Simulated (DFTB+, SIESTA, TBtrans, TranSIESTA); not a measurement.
## Green-function transport: Al chain with one N atom in line (relaxed at zero bias, lead layers held)

A study of how the conductance of Al chain with one N atom in line (relaxed at zero bias, lead layers held) changes with the level of theory. The current runs along the third cell vector; the first and last atoms are layers of the leads.

Calculated with SIESTA 5.4.2, TranSIESTA 5.4.2, TBtrans 5.4.2, DFTB+ 25.1 and DFTB+ 25.1, with a numpy script; PBE, numerical atomic orbitals (DZP), PseudoDojo norm-conserving files converted to PSML; other levels are named step by step, in the first sound run; inputs show where later runs differ.

## Step 1: The starting structure

The cell holds 13 atoms: 12 Al and 1 N. Cell: a = 9.000 Å, b = 9.000 Å, c = 29.863 Å, α = 90.0°, β = 90.0°, γ = 90.0°. Regions: left electrode layer, 4 atoms (4 Al); scattering region, 5 atoms (4 Al and 1 N); right electrode layer, 4 atoms (4 Al). Vacuum lies along a and b. The structure's axis is c.

## Step 2: Relaxing the channel

Contact distances set the coupling to the leads, so they are relaxed before any transport step; the lead layers are held so that they stay copies of the electrode cell.

RELAX.fdf reads:

```
SystemLabel RELAX
NumberOfAtoms 13
NumberOfSpecies 2
%block ChemicalSpeciesLabel
  1 13 Al
  2 7 N
%endblock ChemicalSpeciesLabel
LatticeConstant 1.0 Ang
%block LatticeVectors
  9.000000 0.000000 0.000000
  0.000000 9.000000 0.000000
  0.000000 0.000000 29.862600
%endblock LatticeVectors
AtomicCoordinatesFormat Ang
%block AtomicCoordinatesAndAtomicSpecies
  4.500000 4.500000 1.200000 1
  4.500000 4.500000 3.600000 1
  4.500000 4.500000 6.000000 1
  4.500000 4.500000 8.400000 1
  4.500000 4.500000 10.800000 1
  4.500000 4.500000 13.200000 1
  4.500000 4.500000 14.931300 2
  4.500000 4.500000 16.662600 1
  4.500000 4.500000 19.062600 1
  4.500000 4.500000 21.462600 1
  4.500000 4.500000 23.862600 1
  4.500000 4.500000 26.262600 1
  4.500000 4.500000 28.662600 1
%endblock AtomicCoordinatesAndAtomicSpecies
XC.Functional GGA
XC.Authors PBE
PAO.BasisSize DZP
PAO.EnergyShift 0.01 Ry
PAO.SplitNorm 0.15
Mesh.Cutoff 300 Ry
ElectronicTemperature 800 K
Spin non-polarized
MaxSCFIterations 100
SCF.MustConverge false
SCF.DM.Tolerance 0.0002
SCF.H.Tolerance 0.002 eV
SCF.Mixer.Method Pulay
SCF.Mixer.Weight 0.1
SCF.Mixer.History 10
WriteMullikenPop 1
%block kgrid.MonkhorstPack
  1 0 0 0.0
  0 1 0 0.0
  0 0 4 0.0
%endblock kgrid.MonkhorstPack
Diag.ParallelOverK true
MD.TypeOfRun Broyden
MD.Steps 40
MD.MaxForceTol 0.05 eV/Ang
MD.MaxDispl 0.15 Ang
Geometry.Must.Converge false
WriteForces true
WriteMDXmol true
%block Geometry.Constraints
  atom [1 -- 4]
  atom [10 -- 13]
%endblock Geometry.Constraints
```

Run with:

```sh
$ OMP_NUM_THREADS=1 siesta RELAX.fdf > relax.out
```

Log:

```text
[set-up: chosen lines alone; mixer, timer, moment and ruler lines and repeats of a warning are left out throughout]
                           *  WELCOME TO SIESTA  *
reinit: Reading from file RELAX.fdf
reinit: System Label: RELAX
%block PAO.Basis                 # Define Basis set
# WARNING: This information might be incomplete!
Al                    2                    # Species label, number of l-shells
 n=3   0   2                         # n, l, Nzeta
   6.130      4.449
   1.000      1.000
 n=3   1   2 P   1                   # n, l, Nzeta, Polarization, NzetaPol
   7.969      5.883
   1.000      1.000
N                     2                    # Species label, number of l-shells
 n=2   0   2                         # n, l, Nzeta
   3.944      2.617
   1.000      1.000
 n=2   1   2 P   1                   # n, l, Nzeta, Polarization, NzetaPol
   4.781      3.167
   1.000      1.000
%endblock PAO.Basis
siesta: System type = chain
initatomlists: Number of atoms, orbitals, and projectors:     13   169   224
redata: Spin configuration                          = none
redata: Mesh Cutoff                                 =   300.0000 Ry
redata: Max. number of SCF Iter                     =      100
Total number of electrons:    41.000000
siesta: k-grid: Number of k-points = 3
  [ 1 -- 4 ]
  [ 10 -- 13 ]
                        Begin Broyden opt. move =      0
Attempting to read DM from file... Failed...
InitMesh: MESH = 96 x 96 x 320 = 2949120
InitMesh: Mesh cutoff (required, used) =   300.000   314.456 Ry
[...]
iscf     Eharris(eV)        E_KS(eV)     FreeEng(eV)     dDmax    Ef(eV) dHmax(eV)
   scf:    1     -988.819395    -1004.865047    -1005.107942  1.624492 -3.898699 14.818606
   scf:    2     -987.721363    -1003.014645    -1003.271788  0.116494 -3.876624 17.797599
   scf:    3    -1013.337891    -1009.836624    -1010.103837  0.051874 -3.889012 12.532208
   scf:    4    -1012.116808    -1013.070736    -1013.355453  0.147329 -3.858448  2.596567
   scf:    5    -1013.383352    -1013.312921    -1013.592843  0.032588 -3.860099  0.279529
   scf:    6    -1013.328279    -1013.332986    -1013.605686  0.007374 -3.850826  0.254465
   scf:    7    -1013.054922    -1013.255831    -1013.535586  0.037740 -3.843965  1.431503
   scf:    8    -1013.385058    -1013.344227    -1013.620530  0.015461 -3.845007  0.149939
   scf:    9    -1013.345749    -1013.345924    -1013.621103  0.002699 -3.847241  0.372570
   scf:   10    -1013.307306    -1013.340205    -1013.611331  0.008293 -3.861202  0.267228
   scf:   11    -1013.356382    -1013.352128    -1013.625562  0.007232 -3.865648  0.135188
   scf:   12    -1013.347994    -1013.350586    -1013.624025  0.002878 -3.865863  0.363740
   scf:   13    -1013.351731    -1013.352522    -1013.627276  0.002236 -3.867292  0.014263
   scf:   14    -1013.352258    -1013.352416    -1013.627230  0.001526 -3.870083  0.045043
   scf:   15    -1013.352653    -1013.352559    -1013.627299  0.000833 -3.869539  0.003607
   scf:   16    -1013.352567    -1013.352563    -1013.627299  0.000064 -3.869489  0.000490
SCF Convergence by DM+H criterion
max |DM_out - DM_in|         :     0.0000639779
max |H_out - H_in|      (eV) :     0.0004899055
SCF cycle converged after 16 iterations
[...]
siesta: E_KS(eV) =            -1013.3526
[...]
Max    0.688510    constrained
[...]
Begin Broyden opt. move =      1
[...]
InitMesh: MESH = 96 x 96 x 320 = 2949120
InitMesh: Mesh cutoff (required, used) =   300.000   314.456 Ry
[...]
iscf     Eharris(eV)        E_KS(eV)     FreeEng(eV)     dDmax    Ef(eV) dHmax(eV)
[... further lines left out ...]
   scf:    3    -1015.115942    -1013.375527    -1013.647284  0.172086 -3.858375  0.197741
   scf:    4    -1013.382080    -1013.382124    -1013.654464  0.002984 -3.859228  0.017280
   scf:    5    -1013.381841    -1013.382031    -1013.654426  0.000374 -3.859514  0.030727
   scf:    6    -1013.381888    -1013.382068    -1013.654459  0.000423 -3.859711  0.020498
   scf:    7    -1013.382061    -1013.382070    -1013.654490  0.000142 -3.859738  0.011442
   scf:    8    -1013.381903    -1013.382009    -1013.654493  0.000257 -3.859794  0.010248
   scf:    9    -1013.382062    -1013.382054    -1013.654496  0.000191 -3.859805  0.008181
   scf:   10    -1013.382047    -1013.382051    -1013.654500  0.000036 -3.859806  0.005818
   scf:   11    -1013.381975    -1013.382020    -1013.654501  0.000139 -3.859806  0.004930
   scf:   12    -1013.382027    -1013.382023    -1013.654503  0.000015 -3.859799  0.003675
   scf:   13    -1013.382041    -1013.382033    -1013.654504  0.000039 -3.859792  0.000016
SCF Convergence by DM+H criterion
max |DM_out - DM_in|         :     0.0000386267
max |H_out - H_in|      (eV) :     0.0000156404
SCF cycle converged after 13 iterations
[...]
siesta: E_KS(eV) =            -1013.3820
[...]
Max    0.181138    constrained
[...]
Begin Broyden opt. move =      3
[...]
InitMesh: MESH = 96 x 96 x 320 = 2949120
InitMesh: Mesh cutoff (required, used) =   300.000   314.456 Ry
[...]
iscf     Eharris(eV)        E_KS(eV)     FreeEng(eV)     dDmax    Ef(eV) dHmax(eV)
   scf:    1    -1013.094901    -1013.278587    -1013.554918  0.009256 -3.857384  1.168018
   scf:    2     -894.581239     -974.446780     -974.621936  0.195396 -3.952848 17.389994
   scf:    3    -1015.649248    -1013.369719    -1013.639766  0.181057 -3.858022  0.284333
   scf:    4    -1013.382804    -1013.385500    -1013.656648  0.005143 -3.859547  0.085072
   scf:    5    -1013.385850    -1013.385704    -1013.656862  0.000489 -3.860266  0.041316
   scf:    6    -1013.385297    -1013.385634    -1013.656922  0.000472 -3.860874  0.027422
   scf:    7    -1013.384988    -1013.385452    -1013.656904  0.000613 -3.861100  0.028437
   scf:    8    -1013.385618    -1013.385625    -1013.656972  0.000466 -3.861173  0.013334
   scf:    9    -1013.385547    -1013.385598    -1013.656905  0.000190 -3.861201  0.027312
   scf:   10    -1013.385184    -1013.385516    -1013.656947  0.000550 -3.861252  0.018745
   scf:   11    -1013.385625    -1013.385578    -1013.656984  0.000133 -3.861184  0.008876
   scf:   12    -1013.385597    -1013.385587    -1013.656987  0.000023 -3.861208  0.006751
   scf:   13    -1013.385628    -1013.385611    -1013.656993  0.000078 -3.861200  0.000096
SCF Convergence by DM+H criterion
max |DM_out - DM_in|         :     0.0000780099
max |H_out - H_in|      (eV) :     0.0000959320
SCF cycle converged after 13 iterations
[...]
siesta: E_KS(eV) =            -1013.3856
[...]
Max    0.005738    constrained
[...]
outcoor: Relaxed atomic coordinates (Ang):
[...]
siesta: Final energy (eV):
siesta:  Band Struct. =    -307.974262
siesta:       Kinetic =     431.435012
siesta:       Hartree =     752.445485
siesta:         Edftu =       0.000000
siesta:       Eso     =       0.000000
siesta:    Ext. field =       0.000000
siesta:         Exch. =    -360.419582
siesta:         Corr. =     -43.592858
siesta:     Bulk bias =       0.000000
siesta:   Exch.-corr. =    -404.012440
siesta:  Ion-electron =   -1843.341783
siesta:       Ion-ion =      50.088115
siesta:       Ekinion =       0.000000
siesta: D3 dispersion =       0.000000
siesta:         Total =   -1013.385611
siesta:         Fermi =      -3.861200
siesta: Atomic forces (eV/Ang):
siesta:      1    0.000000   -0.000000   -0.039613
siesta:      2   -0.000000    0.000000   -0.051407
siesta:      3    0.000000   -0.000000    0.174443
siesta:      4   -0.000000    0.000000   -0.013866
siesta:      5   -0.000000    0.000000    0.005736
siesta:      6    0.000000   -0.000000    0.000857
siesta:      7    0.000000   -0.000000   -0.000010
siesta:      8    0.000000   -0.000000   -0.000849
siesta:      9   -0.000000    0.000000   -0.005738
siesta:     10   -0.000000    0.000000    0.013870
siesta:     11    0.000000   -0.000000   -0.174441
siesta:     12   -0.000000    0.000000    0.051407
siesta:     13   -0.000000   -0.000000    0.039612
siesta: ----------------------------------------
siesta:    Tot    0.000000   -0.000000   -0.000000
[...]
WARNING: BASIS_ENTHALPY and BASIS_HARRIS_ENTHALPY files are deprecated. They will be removed in future releases.
[...]
Mulliken Atomic Populations:
Atom #   charge [q] valence [e]  Species
     1    -0.004206    3.004206  Al
     2     0.005918    2.994082  Al
     3     0.007773    2.992227  Al
     4    -0.036769    3.036769  Al
     5    -0.049689    3.049689  Al
     6     0.153047    2.846953  Al
     7    -0.152148    5.152148  N
     8     0.153047    2.846953  Al
     9    -0.049689    3.049689  Al
    10    -0.036770    3.036770  Al
    11     0.007773    2.992227  Al
    12     0.005918    2.994082  Al
    13    -0.004206    3.004206  Al
--------------------
 Total    -0.000000
[...]
InitMesh               4       0.115       0.458     0.10
[...]
Job completed
Job completed
```

The job ended after 7.6 min (1 MPI rank of Intel Xeon Platinum 8259CL at 2.50GHz (Skylake/Cascade Lake), shared host; peak memory 0.7 GiB).

The steps of the relaxation:

| step | energy less that of the first step (eV) |
| --- | --- |
| 1 | 0.0000 |
| 2 | -0.0249 |
| 3 | -0.0294 |

The atoms that moved most (Å):

| atom | dx | dy | dz | length |
| --- | --- | --- | --- | --- |
| Al9 | 0.000 | 0.000 | 0.034 | 0.034 |
| Al5 | 0.000 | 0.000 | -0.034 | 0.034 |
| Al8 | 0.000 | 0.000 | -0.010 | 0.010 |
| Al6 | 0.000 | 0.000 | 0.010 | 0.010 |

The relaxed structure:

```xyz
13
Lattice="9.0000 0.0000 0.0000 0.0000 9.0000 0.0000 0.0000 0.0000 29.8626" Properties=species:S:1:pos:R:3
Al    4.5000    4.5000    1.2000
Al    4.5000    4.5000    3.6000
Al    4.5000    4.5000    6.0000
Al    4.5000    4.5000    8.4000
Al    4.5000    4.5000   10.7657
Al    4.5000    4.5000   13.2103
N     4.5000    4.5000   14.9313
Al    4.5000    4.5000   16.6523
Al    4.5000    4.5000   19.0969
Al    4.5000    4.5000   21.4626
Al    4.5000    4.5000   23.8626
Al    4.5000    4.5000   26.2626
Al    4.5000    4.5000   28.6626
```

This step gave:

```yaml
free_energy: -1013.6570 eV
fermi_energy: -3.861 eV
orbitals: 169
largest_force_component_on_a_free_atom: 0.005738 eV/Å
geometry_steps: 4
```

The path lists 3 of the run's 4 geometries; the energy of the last one is missing from the table. From the first geometry to the last the energy changes by -0.0330 eV.

## Step 3: One principal layer of the lead

This step: PBE, numerical atomic orbitals (DZP), PseudoDojo norm-conserving files converted to PSML; periodic bulk run (SIESTA 5.4.2).

System of this step: principal layer of the lead. The cell holds 4 atoms: 4 Al. Its edges and angles: a = 9.000 Å, b = 9.000 Å, c = 9.600 Å, α = 90.0°, β = 90.0°, γ = 90.0°. Vacuum lies along a and b. The structure's axis is c.

First the electrode alone: a periodic run of one principal layer, saved for the self-energies. Its Fermi level is the reference for all that follows.

ELEC.fdf reads:

```
SystemLabel ELEC
NumberOfAtoms 4
NumberOfSpecies 2
%block ChemicalSpeciesLabel
  1 13 Al
  2 7 N
%endblock ChemicalSpeciesLabel
LatticeConstant 1.0 Ang
%block LatticeVectors
  9.000000 0.000000 0.000000
  0.000000 9.000000 0.000000
  0.000000 0.000000 9.600000
%endblock LatticeVectors
AtomicCoordinatesFormat Ang
%block AtomicCoordinatesAndAtomicSpecies
  4.500000 4.500000 1.200000 1
  4.500000 4.500000 3.600000 1
  4.500000 4.500000 6.000000 1
  4.500000 4.500000 8.400000 1
%endblock AtomicCoordinatesAndAtomicSpecies
XC.Functional GGA
XC.Authors PBE
PAO.BasisSize DZP
PAO.EnergyShift 0.01 Ry
PAO.SplitNorm 0.15
Mesh.Cutoff 300 Ry
ElectronicTemperature 300 K
Spin non-polarized
MaxSCFIterations 200
SCF.MustConverge true
SCF.DM.Tolerance 0.0001
SCF.H.Tolerance 0.001 eV
SCF.Mixer.Method Pulay
SCF.Mixer.Weight 0.1
SCF.Mixer.History 10
WriteMullikenPop 1
%block kgrid.MonkhorstPack
  1 0 0 0.0
  0 1 0 0.0
  0 0 32 0.0
%endblock kgrid.MonkhorstPack
Diag.ParallelOverK true
TS.HS.Save true
```

Run with:

```sh
$ OMP_NUM_THREADS=1 siesta ELEC.fdf > dzp.lead.out
```

Log:

```text
[set-up: chosen lines alone; mixer, timer, moment and ruler lines and repeats of a warning are left out throughout]
                           *  WELCOME TO SIESTA  *
reinit: Reading from file ELEC.fdf
reinit: System Label: ELEC
%block PAO.Basis                 # Define Basis set
# WARNING: This information might be incomplete!
Al                    2                    # Species label, number of l-shells
 n=3   0   2                         # n, l, Nzeta
   6.130      4.449
   1.000      1.000
 n=3   1   2 P   1                   # n, l, Nzeta, Polarization, NzetaPol
   7.969      5.883
   1.000      1.000
N                     2                    # Species label, number of l-shells
 n=2   0   2                         # n, l, Nzeta
   3.944      2.617
   1.000      1.000
 n=2   1   2 P   1                   # n, l, Nzeta, Polarization, NzetaPol
   4.781      3.167
   1.000      1.000
%endblock PAO.Basis
siesta: System type = chain
initatomlists: Number of atoms, orbitals, and projectors:      4    52    72
redata: Spin configuration                          = none
redata: Mesh Cutoff                                 =   300.0000 Ry
redata: Max. number of SCF Iter                     =      200
Total number of electrons:    12.000000
siesta: k-grid: Number of k-points = 17
Attempting to read DM from file... Failed...
InitMesh: MESH = 96 x 96 x 108 = 995328
InitMesh: Mesh cutoff (required, used) =   300.000   314.456 Ry
[...]
iscf     Eharris(eV)        E_KS(eV)     FreeEng(eV)     dDmax    Ef(eV) dHmax(eV)
   scf:    1     -243.498227     -243.576403     -243.588183  1.621173 -3.955041  0.448388
   scf:    2     -243.589379     -243.582953     -243.594729  0.003468 -3.941407  0.379863
   scf:    3     -243.617457     -243.601992     -243.613750  0.018728 -3.873687  0.027453
   scf:    4     -243.603156     -243.602618     -243.614375  0.003352 -3.914920  0.012428
   scf:    5     -243.602630     -243.602625     -243.614381  0.000445 -3.909402  0.000601
   scf:    6     -243.602625     -243.602625     -243.614381  0.000073 -3.908970  0.000008
SCF Convergence by DM+H criterion
max |DM_out - DM_in|         :     0.0000731426
max |H_out - H_in|      (eV) :     0.0000075868
SCF cycle converged after 6 iterations
[...]
siesta: E_KS(eV) =             -243.6026
[...]
Max    0.000000    constrained
[...]
siesta: Final energy (eV):
siesta:  Band Struct. =     -83.016326
siesta:       Kinetic =      80.159690
siesta:       Hartree =     146.834495
siesta:         Edftu =       0.000000
siesta:       Eso     =       0.000000
siesta:    Ext. field =       0.000000
siesta:         Exch. =     -94.309491
siesta:         Corr. =     -12.660214
siesta:     Bulk bias =       0.000000
siesta:   Exch.-corr. =    -106.969705
siesta:  Ion-electron =    -353.886549
siesta:       Ion-ion =      -9.740555
siesta:       Ekinion =       0.000000
siesta: D3 dispersion =       0.000000
siesta:         Total =    -243.602625
siesta:         Fermi =      -3.908970
[...]
WARNING: BASIS_ENTHALPY and BASIS_HARRIS_ENTHALPY files are deprecated. They will be removed in future releases.
[...]
Mulliken Atomic Populations:
Atom #   charge [q] valence [e]  Species
     1     0.000000    3.000000  Al
     2     0.000000    3.000000  Al
     3    -0.000000    3.000000  Al
     4    -0.000000    3.000000  Al
--------------------
 Total    -0.000000
[...]
InitMesh               1       0.082       0.082     0.32
[...]
Job completed
Job completed
```

Elapsed: 26 s, on 1 MPI rank; peak memory 0.34 GiB.

This step gave:

- free energy: -243.6144 eV
- Fermi energy: -3.909 eV
- orbitals: 52
- largest coupling past the next principal layer: 0 eV

SIESTA lists orbital radii in bohr. The longest on the lead's atoms, 7.97 bohr, is 4.22 Å, so two such orbitals overlap up to 8.43 Å; the nearest atoms of layers two apart are 12.00 Å apart. The projectors of the pseudopotentials let the Hamiltonian reach a little farther than the overlap.

The open system couples each principal layer to its neighbours alone. The stored Hamiltonian has no element past the next layer.

(Part 1 of 4 ends here.)

[Logs are printed without paths, hosts, clocks, repeated set-up lines and the standing remarks that a program may print on its own settings, such as how far it seeks lower states.]

[Hosts, paths, dates, database ids (printed as entryN), source tags and the programs' standing remarks are cut or masked in the printed files.]

[The hand estimate by Mott's formula is printed only where it lies within 25 % of the full integral.]
